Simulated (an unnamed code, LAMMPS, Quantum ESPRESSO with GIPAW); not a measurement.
# P4Si6CaO23: predicting 31P and 43Ca parameters site by site

The model is a phosphosilicate glass of 34 atoms, P4Si6CaO23, relaxed by DFT.

```
atom  surroundings    further  mean bond (Å)  bridge angle (°)
  P1            Q3  next 3 Si          1.551               134
  P2            Q3  next 3 Si          1.538               143
  P3            Q4  next 4 Si          1.544               139
  P4            Q2  next 2 Si          1.566               138
Ca11         Ca[6]          -          2.437                 -
```

Q: Estimate the NMR parameters of these atoms (PBEsol; GIPAW shieldings, PAW field gradients).

σ_iso holds no macroscopic shape term. C_Q is for 43Ca.

```csv
atom,σ_iso (ppm),span (ppm),C_Q (MHz),η_Q
P1,317.4,271.6,-,-
P2,321.9,129.3,-,-
P3,315.0,83.7,-,-
P4,297.6,344.0,-,-
Ca11,1075,179,-5.66,0.17
```

The mean 31P shift (read from the shieldings) doesn't fall clearly at every step from Q2 to Q4 here (-22.1 and +4.6 ppm per bridge), as the usual order would have it; the classes hold few atoms. The shares of structural units belong to this one small cell, cooled at 20 K/ps, and are not those of a real glass; strain and the lack of motion tend to raise C_Q of tetrahedral and modifier sites. The response used a single k-point, (¼, ¼, ¼). In tests on three oxide cells of about 25 atoms that left errors of 1 to 3.5 ppm on Si and Al, under 1 ppm on B, Li and H and 5 to 12 ppm on O (r.m.s., against a shifted 2×2×2 mesh); other nuclei were not tested. Spans missed by up to 10 ppm on Si and Al and by tens of ppm on O, so none are given for anions.

Source: calculation with the unnamed code and Quantum ESPRESSO with GIPAW.

Measured cost of this study's runs, whether or not they are used above (PBEsol, CaSi6P4O23, 34 atoms), on shared hosts:

| program | run | k-mesh | cutoff | hardware | wall time |
| --- | --- | --- | --- | --- | --- |
| unnamed code | SCF and fields at the nuclei | 2×2×2 | 420 eV | 4 threads of Arm Neoverse V1 | 20 s |

Each time is that of one step. Some steps read the files of earlier runs, which need not all be listed here.

[Logs are printed without paths, hosts, clocks, repeated set-up lines and the standing remarks that a program may print on its own settings, such as how far it seeks lower states.]

[Hosts, paths, dates, database ids (printed as entryN), source tags and the programs' standing remarks are cut or masked in the printed files.]

[Where a shifted k mesh is named, it is that of the shielding runs; field gradients and relaxations by the unnamed code can have run on the unshifted mesh.]

[This study's Quantum ESPRESSO runs used a patched development version (8.0dev).]
